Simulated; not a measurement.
Records of electronic-structure calculations.

```yaml
crystal:
  lattice:
    - [7.003, 0.0, 0.0]
    - [0.0, 3.926, 0.0]
    - [0.0, 0.0, 5.299]
  atoms:
    - { symbol: Sn, position: [0.5471, 0.25, 0.3409] }
    - { symbol: Sn, position: [0.4529, 0.75, 0.6591] }
    - { symbol: Sn, position: [0.9529, 0.75, 0.8409] }
    - { symbol: Sn, position: [0.0471, 0.25, 0.1591] }
    - { symbol: V, position: [0.6785, 0.25, 0.8894], spin: 2.0 }
    - { symbol: V, position: [0.3215, 0.75, 0.1106], spin: 2.0 }
    - { symbol: V, position: [0.8215, 0.75, 0.3894], spin: 2.0 }
    - { symbol: V, position: [0.1785, 0.25, 0.6106], spin: 2.0 }
magnetization:
  spin_polarized: true
kpoints:
  mp_grid: { grid: [4, 7, 5] }
scf:
  occupations: { method: fermi_dirac, width: 0.05 }
hamiltonian:
  xc: pbesol
  pseudopotentials: { kind: paw, paw: { folder: soft_1 }, xc_functional: pbe }
relax:
  f_tol: 0.015
  max_steps: 70
  cell: {}
output:
  forces: true
  stress: true
# title: A hypothetical structure for VSn
# method: DFT, PBEsol, plane-wave PAW, files of the set soft_1, scalar-relativistic, ferromagnetic start, cell and ions relaxed at zero pressure; PAW set soft_1
# program: unnamed code
# settings: cutoff 420 eV, 4×7×5 k-mesh, Fermi-Dirac occupations, smearing width 0.05 eV, collinear spin, PAW set soft 1, starting moments 0 0 0 0 2 2 2 2 μB
# cost: 1 run, 1.8 min in all on 4 threads of Arm Neoverse V2, shared host (the runs of this entry)
# notes: In doubt: warnings of the run leave room for a lower electronic state, so energies may not be the lowest and differences between runs may mislead. The run is spin-polarised, with a total moment of 3.51 μB a cell (absolute 3.82). The program’s warnings: other magnetic order. The program estimates, without running it, that another magnetic order lies lower than the one relaxed here.
# space group, relaxed: Pnma
# conventional cell: a = 6.145, b = 4.465, c = 5.206 Å; α = 90.0°, β = 90.0°, γ = 90.0°
# volume per atom: 17.86 Å³ (guess 18.21)
# total moment: 3.51 μB in the cell of 8 atoms
```

[Logs are printed without paths, hosts, clocks, repeated set-up lines and the standing remarks that a program may print on its own settings, such as how far it seeks lower states.]

[Hosts, paths, dates, database ids (printed as entryN), source tags and the programs' standing remarks are cut or masked in the printed files.]
